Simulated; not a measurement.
# Electron–phonon scattering in Mn2W in the C11b ordering

Wanted: the electron–phonon coupling λ, α²F(ω) and the phonon-limited resistivity of Mn2W in the C11b ordering, on meshes from cheap to dear.

Program: an electronic-structure code. Level of theory: DFT PBE, scalar-relativistic, plane waves, PAW. Results are calculated unless marked as measured.

The structure was built from a prototype and need not be the compound's stable phase.

### Step 1. Starting point

The structure is tetragonal, space group I4/mmm (No. 139). The conventional cell has a = 2.992 Å, b = 2.992 Å, c = 8.976 Å, α = 90.00°, β = 90.00°, γ = 90.00°. Nearest to W lie 8 Mn at 2.59 Å. Nearest to Mn lie 4 W at 2.59 Å and 4 Mn at 2.59 Å. Farther neighbours are not listed.

### Step 2. Relaxation

Lattice constant and positions set the bands and the force constants, so the cell is relaxed first.

File input.yaml:

```yaml
crystal:
  lattice:
    - [2.99201, 0.0, 0.0]
    - [0.0, 2.99201, 0.0]
    - [1.496, 1.496, 4.48801]
  atoms:
    - { symbol: W, position: [0.0, 0.0, 0.0], spin: -0.38 }
    - { symbol: Mn, position: [0.66666667, 0.66666667, 0.66666667], spin: 1.66 }
    - { symbol: Mn, position: [0.33333333, 0.33333333, 0.33333333], spin: 1.66 }
kpoints:
  mp_grid: { grid: [10, 10, 10] }
hamiltonian:
  xc: pbe
scf:
  occupations: { method: gaussian, width: 0.1 }
output:
  forces: true
  stress: true
  eigenvalues: true
  populations: true
magnetization:
  spin_polarized: true
relax:
  adjacent_minimum: "off"
  f_tol: 0.005
  max_steps: 80
  cell: { stress_tol: 0.05 }
```

Command:

```
$ dft run input.yaml --threads 4 --pin off --max-ram 8192MiB --backend cpu --events-out ev --progress --plain --runs-dir out
```

Numbers of over 12 decimals in the logs are rounded to 6 here.

Log:

```text
Engine: dft, aarch64-unknown-linux-gnu
Pseudopotentials: kind: paw
Pseudopotential: W, paw, valence charge 14, recommended cutoff 420 eV (normal), W.paw
Pseudopotential: Mn, paw, valence charge 15, recommended cutoff 420 eV (normal), Mn.paw
Functional definition: PBE
  parameter kappa = 0.804
  parameter beta = 0.066725
  exchange = pbe_x(kappa = kappa, mu = beta*pi^2/3)
  correlation = pbe_c(beta = beta)
Crystal: 3 atoms, lattice volume = 40.177 Å³
Basis set: ecut = 420 eV, 747 PW (Γ), exchange–correlation on 40×40×72 points (8 copies of the dense FFT grid, shifted against one another)
Bands: 29, of which v1, the nominal top of the filled ones, is band 22 counted from 1 (21 counted from 0)
Symmetry: 16 space group operations
Space group: I4/mmm (ITA 139), of the structure as read, at distance tolerance 3.4e-5 Å
Magnetic group: BNS 139.531 (UNI 1191), of the structure as read, at distance tolerance 3.4e-5 Å
k-points: 102 of 1000
Non-local potential: W, projectors of the file, l = 0: 3, l = 1: 2, l = 2: 2, l = 3: 1
Non-local potential: Mn, projectors of the file, l = 0: 3, l = 1: 2, l = 2: 3, l = 3: 1
PAW form: soft (Blöchl's): semilocal exchange-correlation on the pseudo side does not see the compensation charge
PAW one-centre angular grid: W, 590 points (default); XC on 64 Gauss nodes
PAW one-centre angular grid: Mn, 590 points (default); XC on 64 Gauss nodes
Initial density: superposition of atomic densities (chi_scale 0.1, normalization cell, long waves kept (reshape's long-wave potential 0.00 eV rms))
Starting moments: Σ|m| = 3.7 μB on 3 of 3 sites
Initial wavefunctions: pseudopotential atomic-orbital guess
Functional: x = pbe(κ = 0.804, μ = 0.219515), c = pbe(β = 0.066725)
SCF iter   1: F=—  HF=-18181.052525 eV  |F-HF|=—  |Δ(HF+E_count)|=         —  Δρ=4.37e-2 (↑4.07e-2 ↓4.37e-2)  dr2=4.85e0  dr2_m=2.77e-2  M=2.561 μB ∫|m|=3.411 μB  β_m=0.30  ethr=3.10e-3  ⟨swp⟩=4.0  Hψ=19638  notcnv=0
Mixer restart at iter 1: flushing history
preconditioner: auto → Kerker (q_TF=auto, 2.770 Å⁻¹)  [metal: Δε(μ)=0.006 eV  Ē_g=4.894 eV  σ=0.100 eV  W_gap=0.03  n_scr=10 (ndim 8)  ℏωp=26.2 eV  f_vac=0.000  D(μ)=5.68/eV (n_scr^D=86)]
spin=Collinear: Kerker preconditioning applied to the charge; magnetization (m = ρ↑ − ρ↓) channel mixes plain (no charge-response kernel on spin).
SCF iter   2: F=—  HF=-18181.417423 eV  |F-HF|=—  |Δ(HF+E_count)|=   3.65e-1  Δρ=3.45e-2 (↑3.40e-2 ↓3.45e-2)  dr2=3.55e0  dr2_m=1.78e-2  M=2.549 μB ∫|m|=3.437 μB  β_m=0.56  ethr=3.10e-3  ⟨swp⟩=2.0  Hψ=8581  notcnv=0  defer=267
SCF iter   3: F=—  HF=-18181.853915 eV  |F-HF|=—  |Δ(HF+E_count)|=   4.36e-1  Δρ=1.88e-2 (↑1.88e-2 ↓1.22e-2)  dr2=2.10e-1  dr2_m=6.03e-3  M=2.458 μB ∫|m|=3.450 μB  β_m=0.55  ethr=3.10e-3  ⟨swp⟩=4.0  Hψ=12359  notcnv=0  defer=267
SCF iter   4: F=—  HF=-18181.891507 eV  |F-HF|=—  |Δ(HF+E_count)|=         —  Δρ=6.64e-3 (↑4.65e-3 ↓6.64e-3)  dr2=2.93e-2  dr2_m=4.30e-3  M=2.522 μB ∫|m|=3.592 μB  β_m=0.55  ethr=4.77e-4  ⟨swp⟩=3.0  Hψ=12461  notcnv=0  defer=228
Mixer restart at iter 4: flushing history
SCF iter   5: F=—  HF=-18181.969840 eV  |F-HF|=—  |Δ(HF+E_count)|=   7.83e-2  Δρ=5.97e-3 (↑3.69e-3 ↓5.97e-3)  dr2=3.40e-2  dr2_m=7.30e-4  M=2.521 μB ∫|m|=3.588 μB  β_m=0.77  ethr=6.67e-5  ⟨swp⟩=2.9  Hψ=10969  notcnv=0  defer=228
SCF iter   6: F=—  HF=-18182.029726 eV  |F-HF|=—  |Δ(HF+E_count)|=   5.99e-2  Δρ=4.31e-3 (↑2.06e-3 ↓4.31e-3)  dr2=2.39e-2  dr2_m=1.20e-3  M=2.544 μB ∫|m|=3.625 μB  β_m=0.89  ethr=6.67e-5  ⟨swp⟩=2.1  Hψ=9315  notcnv=0  defer=228
SCF iter   7: F=—  HF=-18182.042038 eV  |F-HF|=—  |Δ(HF+E_count)|=   1.23e-2  Δρ=3.57e-3 (↑3.57e-3 ↓2.27e-3)  dr2=1.76e-2  dr2_m=1.85e-4  M=2.544 μB ∫|m|=3.633 μB  β_m=0.82  ethr=5.42e-5  ⟨swp⟩=2.0  Hψ=9103  notcnv=0  defer=229
SCF iter   8: F=—  HF=-18182.039798 eV  |F-HF|=—  |Δ(HF+E_count)|=   2.24e-3  Δρ=2.14e-3 (↑2.14e-3 ↓5.82e-4)  dr2=2.85e-3  dr2_m=2.38e-4  M=2.569 μB ∫|m|=3.681 μB  β_m=0.91  ethr=4.00e-5  ⟨swp⟩=2.0  Hψ=9062  notcnv=0  defer=229
SCF iter   9: F=—  HF=-18182.039903 eV  |F-HF|=—  |Δ(HF+E_count)|=   1.05e-4  Δρ=4.91e-4 (↑4.91e-4 ↓7.15e-5)  dr2=1.24e-4  dr2_m=1.77e-5  M=2.563 μB ∫|m|=3.672 μB  β_m=0.95  ethr=6.48e-6  ⟨swp⟩=1.5  Hψ=7386  notcnv=0  defer=223
SCF iter  10: F=—  HF=-18182.039901 eV  |F-HF|=—  |Δ(HF+E_count)|=   2.00e-6  Δρ=1.06e-4 (↑1.06e-4 ↓1.16e-5)  dr2=4.96e-6  dr2_m=9.94e-7  M=2.561 μB ∫|m|=3.671 μB  β_m=0.98  ethr=2.82e-7  ⟨swp⟩=2.0  Hψ=7251  notcnv=0  defer=223
SCF iter  11: F=—  HF=-18182.039900 eV  |F-HF|=—  |Δ(HF+E_count)|=   8.75e-7  Δρ=3.36e-5 (↑3.36e-5 ↓8.63e-6)  dr2=2.47e-7  dr2_m=1.58e-7  M=2.561 μB ∫|m|=3.671 μB  β_m=0.99  ethr=1.13e-8  ⟨swp⟩=2.1  Hψ=7717  notcnv=0  defer=223
SCF iter  12: F=—  HF=-18182.039900 eV  |F-HF|=—  |Δ(HF+E_count)|=   2.11e-8  Δρ=4.15e-6 (↑4.15e-6 ↓1.33e-6)  dr2=6.23e-9  dr2_m=1.68e-9  M=2.561 μB ∫|m|=3.671 μB  β_m=0.99  ethr=5.61e-10  ⟨swp⟩=1.9  Hψ=7722  notcnv=0  defer=223
SCF iter  13: F=-18182.039900 eV  HF=-18182.039900 eV  |F-HF|=3.56e-9  |Δ(HF+E_count)|=  1.42e-10  Δρ=2.16e-6 (↑2.16e-6 ↓1.07e-6)  dr2=3.97e-9  dr2_m=1.44e-10  M=2.561 μB ∫|m|=3.671 μB  ethr=1.42e-11  ⟨swp⟩=6.4  Hψ=21264  notcnv=0
SCF 1 converged in 13 iterations: F = -18182.039900 eV  dr2 = 3.97e-9
  greatest PAW one-centre occupation: 1.000 electrons in one spin orbital (limit 2), on the Mn atom at site 2 (counted from 0), in its partial waves of l = 0
relax step   1: F+E_penalty+E_count = -18182.03990041 eV  Δ(F+E_penalty+E_count) = +0.000e0 eV  max|allowed force component| = 3.827e-2 eV/Å  Δτ_max = 0.0000 Å  P = -6.413 GPa  Ω = 40.177 Å³  (13 SCF iters, dr2 threshold 1.00e-7 eV, accepted)
Crystal: 3 atoms, lattice volume = 38.641 Å³
Basis set: ecut = 420 eV, 715 PW (Γ), exchange–correlation on 40×40×72 points (8 copies of the dense FFT grid, shifted against one another)
Initial density: handed on by an earlier stage of this run
Starting moments: Σ|m| = 3.7 μB on 3 of 3 sites; this step starts from the density that it was given
Initial wavefunctions: those handed on with the density
iter 1 solved again at ethr=3.94e-5 eV; its pass at ethr=3.10e-3 eV (dr2=1.74e-2 eV) is discarded
SCF iter   1: F=—  HF=-18182.070233 eV  |F-HF|=—  |Δ(HF+E_count)|=         —  Δρ=1.31e-2 (↑1.31e-2 ↓6.50e-3)  dr2=1.82e-2  dr2_m=3.17e-2  M=2.435 μB ∫|m|=3.370 μB  β_m=0.30  ethr=3.94e-5  ⟨swp⟩=1.7  Hψ=29236  notcnv=0
preconditioner: auto → Kerker (q_TF=auto, 2.788 Å⁻¹)  [metal: Δε(μ)=0.002 eV  Ē_g=4.748 eV  σ=0.100 eV  W_gap=0.01  n_scr=10 (ndim 8)  ℏωp=26.7 eV  f_vac=0.000  D(μ)=5.73/eV (n_scr^D=86)]
[...]
relax step   4: F+E_penalty+E_count = -18182.07301755 eV  Δ(F+E_penalty+E_count) = -2.328e-4 eV  max|allowed force component| = 1.517e-2 eV/Å  Δτ_max = 0.0018 Å  P = -0.047 GPa  Ω = 39.037 Å³  energy of the carried Pulay correction = +4.547e-4 eV  (7 SCF iters, dr2 threshold 1.49e-7 eV, accepted)
[...]
relax step   5: F+E_penalty+E_count = -18182.07305540 eV  Δ(F+E_penalty+E_count) = -3.785e-5 eV  max|allowed force component| = 3.389e-3 eV/Å  Δτ_max = 0.0012 Å  P = -0.014 GPa  Ω = 39.023 Å³  energy of the carried Pulay correction = +4.600e-4 eV  (9 SCF iters, dr2 threshold 3.07e-8 eV, accepted)
Basis set: ecut = 420 eV, 715 PW (Γ), exchange–correlation on 48×48×72 points (8 copies of the dense FFT grid, shifted against one another)
Initial wavefunctions: pseudopotential atomic-orbital guess (no wavefunctions were taken with the density)
iter 1 solved again at ethr=9.06e-9 eV; its pass at ethr=3.10e-3 eV (dr2=3.98e-6 eV) is discarded
SCF iter   1: F=—  HF=-18182.072619 eV  |F-HF|=—  |Δ(HF+E_count)|=         —  Δρ=5.76e-5 (↑5.76e-5 ↓4.75e-5)  dr2=1.44e-6  dr2_m=1.73e-7  M=2.533 μB ∫|m|=3.460 μB  β_m=0.65  ethr=9.06e-9  ⟨swp⟩=3.9  Hψ=39946  notcnv=0
preconditioner: auto → none  [metal: Δε(μ)=0.000 eV  Ē_g=4.668 eV  σ=0.100 eV  W_gap=0.00  n_scr=2 (ndim 8)  ℏωp=26.6 eV  f_vac=0.000  D(μ)=5.78/eV (n_scr^D=102)]
SCF iter   2: F=—  HF=-18182.072619 eV  |F-HF|=—  |Δ(HF+E_count)|=   5.15e-9  Δρ=3.76e-5 (↑3.76e-5 ↓2.02e-5)  dr2=9.36e-7  dr2_m=6.32e-8  M=2.534 μB ∫|m|=3.461 μB  β_m=0.38  ethr=3.27e-9  ⟨swp⟩=2.2  Hψ=9203  notcnv=0
SCF iter   3: F=—  HF=-18182.072619 eV  |F-HF|=—  |Δ(HF+E_count)|=   2.01e-7  Δρ=1.67e-5 (↑1.67e-5 ↓1.66e-5)  dr2=5.44e-8  dr2_m=2.06e-8  M=2.533 μB ∫|m|=3.460 μB  β_m=0.47  ethr=2.13e-9  ⟨swp⟩=2.0  Hψ=8213  notcnv=0
SCF iter   4: F=—  HF=-18182.072619 eV  |F-HF|=—  |Δ(HF+E_count)|=   2.37e-7  Δρ=5.25e-6 (↑5.21e-6 ↓5.25e-6)  dr2=1.54e-8  dr2_m=2.00e-9  M=2.533 μB ∫|m|=3.460 μB  β_m=0.58  ethr=1.24e-10  ⟨swp⟩=2.0  Hψ=7948  notcnv=0
SCF iter   5: F=—  HF=-18182.072620 eV  |F-HF|=—  |Δ(HF+E_count)|=   1.10e-7  Δρ=2.89e-6 (↑2.89e-6 ↓2.33e-6)  dr2=1.25e-8  dr2_m=5.49e-10  M=2.533 μB ∫|m|=3.460 μB  β_m=0.61  ethr=3.50e-11  ⟨swp⟩=2.1  Hψ=9638  notcnv=0
SCF iter   6: F=—  HF=-18182.072620 eV  |F-HF|=—  |Δ(HF+E_count)|=   5.79e-8  Δρ=2.75e-6 (↑2.75e-6 ↓1.05e-6)  dr2=4.99e-9  dr2_m=5.11e-10  M=2.533 μB ∫|m|=3.460 μB  β_m=0.62  ethr=2.83e-11  ⟨swp⟩=2.1  Hψ=8220  notcnv=0
SCF iter   7: F=—  HF=-18182.072620 eV  |F-HF|=—  |Δ(HF+E_count)|=   1.91e-8  Δρ=2.03e-6 (↑2.03e-6 ↓4.95e-7)  dr2=1.94e-9  dr2_m=3.91e-10  M=2.533 μB ∫|m|=3.460 μB  β_m=0.81  ethr=1.13e-11  ⟨swp⟩=2.3  Hψ=9299  notcnv=0
SCF iter   8: F=—  HF=-18182.072620 eV  |F-HF|=—  |Δ(HF+E_count)|=   9.36e-9  Δρ=9.53e-7 (↑9.53e-7 ↓1.46e-7)  dr2=3.43e-10  dr2_m=8.76e-11  M=2.534 μB ∫|m|=3.460 μB  β_m=0.90  ethr=4.41e-12  ⟨swp⟩=2.3  Hψ=10197  notcnv=0
SCF iter   9: F=—  HF=-18182.072620 eV  |F-HF|=—  |Δ(HF+E_count)|=  5.42e-10  Δρ=1.46e-7 (↑1.46e-7 ↓5.02e-8)  dr2=1.46e-11  dr2_m=1.32e-12  M=2.534 μB ∫|m|=3.460 μB  β_m=0.95  ethr=1.00e-12  ⟨swp⟩=2.6  Hψ=10984  notcnv=0
SCF iter  10: F=—  HF=-18182.072620 eV  |F-HF|=—  |Δ(HF+E_count)|=  3.27e-11  Δρ=9.70e-8 (↑9.70e-8 ↓2.50e-8)  dr2=2.23e-12  dr2_m=1.24e-12  M=2.534 μB ∫|m|=3.460 μB  β_m=0.98  ethr=1.00e-12  ⟨swp⟩=1.0  Hψ=5925  notcnv=0
SCF iter  11: F=—  HF=-18182.072620 eV  |F-HF|=—  |Δ(HF+E_count)|=  3.64e-12  Δρ=4.30e-8 (↑4.30e-8 ↓1.19e-8)  dr2=1.07e-12  dr2_m=1.04e-13  M=2.534 μB ∫|m|=3.460 μB  β_m=0.80  ethr=1.00e-12  ⟨swp⟩=1.0  Hψ=5916  notcnv=0
SCF iter  12: F=-18182.072620 eV  HF=-18182.072620 eV  |F-HF|=7.28e-12  |Δ(HF+E_count)|=    0.00e0  Δρ=1.25e-8 (↑1.25e-8 ↓7.94e-9)  dr2=2.19e-13  dr2_m=3.44e-15  M=2.534 μB ∫|m|=3.460 μB  ethr=1.00e-12  ⟨swp⟩=4.2  Hψ=23730  notcnv=0
SCF 6 converged in 12 iterations: F = -18182.072620 eV  dr2 = 2.19e-13
relax step   6: F+E_penalty+E_count = -18182.07261970 eV  Δ(F+E_penalty+E_count) = +4.357e-4 eV  max|allowed force component| = 3.508e-3 eV/Å  Δτ_max = 0.0000 Å  P = -0.013 GPa  Ω = 39.023 Å³  stress off target by 1.61e-2 GPa  SCF on the basis re-selected at this cell (its energy is not comparable with the rows above)  (12 SCF iters)
basis re-selected at this cell: Δ(F+E_penalty+E_count) = +4.357e-4 eV, ΔP = +0.001 GPa vs the last step (what re-selecting the basis moved, of the pressure what is left beyond the Pulay correction that the steps carried, after the strain that the cell walked since its last selection, with what the two solves' SCF thresholds leave and, on support functions, any second-order correction that the steps lacked; it is no measure of the basis error at this ecutwfc). The dense FFT grid was sized anew with the basis: this SCF ran on 24×24×36 points, the steps before it on 20×20×36, so part of this shift can come from that change (see relax.cell in the input reference). [rest of the remark cut]
SCF converged after 12 iterations
Magnetization: 2.5335 μB (23.2668 up, 20.7332 down)
Absolute magnetization: 3.4604 μB (∫|ρ↑−ρ↓|, with the PAW one-centre terms)
Spin contamination: 0.1584 ħ² per cell (⟨S²⟩ above its minimum at these occupations)
Per-site moments (μB) at R_I (Å): [(-0.295684, 1.059973), (1.479094, 1.056428), (1.479094, 1.056428)]
Free energy (F): -18182.072620 eV
Harris-Foulkes:  -18182.072620 eV  (|F-HF|=7.28e-12)
Internal energy: -18182.043708 eV  (E = F + TS)
E sigma→0 (E₀):  -18182.058164 eV
Entropy (-TS):   -0.028911 eV (-9.637 meV/atom)
Fermi energy:    20.195985 eV
--- Per-component energies (eV) ---
  E_band       = -426.100816
  E_kinetic    = 1064.015682
  E_local      = -4001.130626  (includes V_loc(G=0)·N_el)
  E_nonlocal   = 478.263119
  E_hartree    = 1640.990453
  E_xc         = -496.850440
  E_vxc        = -533.299126  (∫ρ·V_xc dr)
  E_paw        = -11158.507779  (= ΣΔE_a)
  E_vpaw       = -715.930731  (= ΣTr[D̂ρ^β])
  E_aug_tail   = -0.000062  (compensation charges beyond the density's cutoff)
  E_ewald      = -5708.824055
  E_smearing   = -0.028911  (= −TS)
  E_closure    = 0.000000  (closes the sum)
  Σ components = -18182.072620   (vs F -18182.072620, Δ=0.00e0)
--- Forces (eV/Å), atoms counted from 1 ---
  atom   1  W      0.00000000    -0.00000000     0.00000000
  atom   2  Mn     0.00000000     0.00000000    -0.00350823
  atom   3  Mn    -0.00000000    -0.00000000     0.00350823
  max |Σ_I F_I| component: 8.67e-19 eV/Å
--- Stress (GPa, compression-positive) ---
       -0.016147       0.000000      -0.000000
        0.000000      -0.016147      -0.000000
       -0.000000      -0.000000      -0.005987
  P = ⅓ Tr σ = -0.0128 GPa (-0.128 kbar)
--- Band table (eV; the first three rows and the last of 204) ---
  k-point 0 ↑: bands = [... 18 lower, 18.7352, 18.7352, 19.5510, 19.5510, 20.2022, 20.3161, 20.8742, 21.2815, ... 3 higher]
  k-point 1 ↑: bands = [... 18 lower, 18.7232, 18.7232, 19.4461, 19.4461, 20.1487, 20.3141, 20.8112, 21.4724, ... 3 higher]
  k-point 2 ↑: bands = [... 18 lower, 18.6918, 18.6918, 19.2339, 19.2339, 20.0025, 20.3117, 20.6267, 21.9265, ... 3 higher]
  k-point 101 ↓: bands = [... 18 lower, 18.6323, 19.7241, 20.2096, 21.6888, 21.7105, 21.7463, 21.7608, 23.2506, ... 3 higher]
--- Relaxed structure (5 steps of the walk, 5 accepted, 1 SCFs on fresh bases) ---
  F+E_penalty+E_count = -18182.07261970 eV   max|allowed force component| = 3.508e-3 eV/Å   (the final SCF, on the basis selected at the relaxed cell)
  cell:  # Å, volume = 39.0234 Å³
    - [2.996737, -4.649339944759857e-13, 1.6693015034517196e-6]
    - [-4.649339944771153e-13, 2.996737, 1.6693015034537476e-6]
    - [1.498366, 1.498366, 4.345385]
  atoms:
    - { symbol: W, position: [0, 0, 0] }
    - { symbol: Mn, position: [0.667252, 0.667252, 0.665497] }
    - { symbol: Mn, position: [0.332748, 0.332748, 0.334503] }
--- Löwdin populations: 3 sites ---
  site symbol       q [e]    m [muB]
     0      W     13.8959    -0.4840
     1     Mn     14.7990     1.5447
     2     Mn     14.7990     1.5447
  spilling = 0.011504 (of n_electrons = 44.000000)
```

The job ended after 26 s (4 threads of Arm Neoverse V2, shared host; peak memory 0.51 GiB; 96 s of CPU time).

Step by step:

```
step  energy less that of the first step (eV)  largest force component (eV/Å)  pressure (GPa)  volume (Å³)
   1                                   0.0000                          0.0383           -6.41        40.18
   2                                  -0.0288                          0.1381            2.68        38.64
   3                                  -0.0329                          0.0359            0.04        39.03
   4                                  -0.0331                          0.0152           -0.05        39.04
   5                                  -0.0332                          0.0034           -0.01        39.02
  6*                                  -0.0327                          0.0035           -0.01        39.02
```

Relaxation steps marked * repeat the geometry before them on a plane-wave basis chosen anew for their cell, so energy and pressure can jump there.

The run keeps the 16 symmetry operations that it works with, so distortions that break them were not tested.

```
conventional cell, symmetrised  before  after  change
                         a (Å)   2.992  2.997  +0.2 %
                         b (Å)   2.992  2.997  +0.2 %
                         c (Å)   8.976  8.691  -3.2 %
              volume (Å³/atom)   13.39  13.01  -2.9 %
```

Final coordinates:

```
W Mn
1.0
     2.99674    0.00000    0.00000
     0.00000    2.99674    0.00000
     1.49837    1.49837    4.34539
W Mn
1 2
Cartesian
  0.0000 0.0000 0.0000
  2.9967 2.9967 2.8918
  1.4984 1.4984 1.4535
```

Numbers from this step:

```
magnetization          : 2.534 μB
absolute magnetization : 3.460 μB
site moments           : -0.2957, 1.479, 1.479 μB
pressure               : -0.01276 GPa
volume per atom        : 13.01 Å³
metallic on mesh       : yes
gap on the k-mesh      : 0 eV
```

The largest force is now 0.0035 eV/Å and the largest stress component 0.016 GPa.

(Part 1 of 5 ends here.)

[Logs are printed without paths, hosts, clocks, repeated set-up lines and the standing remarks that a program may print on its own settings, such as how far it seeks lower states.]

[Hosts, paths, dates, database ids (printed as entryN), source tags and the programs' standing remarks are cut or masked in the printed files.]
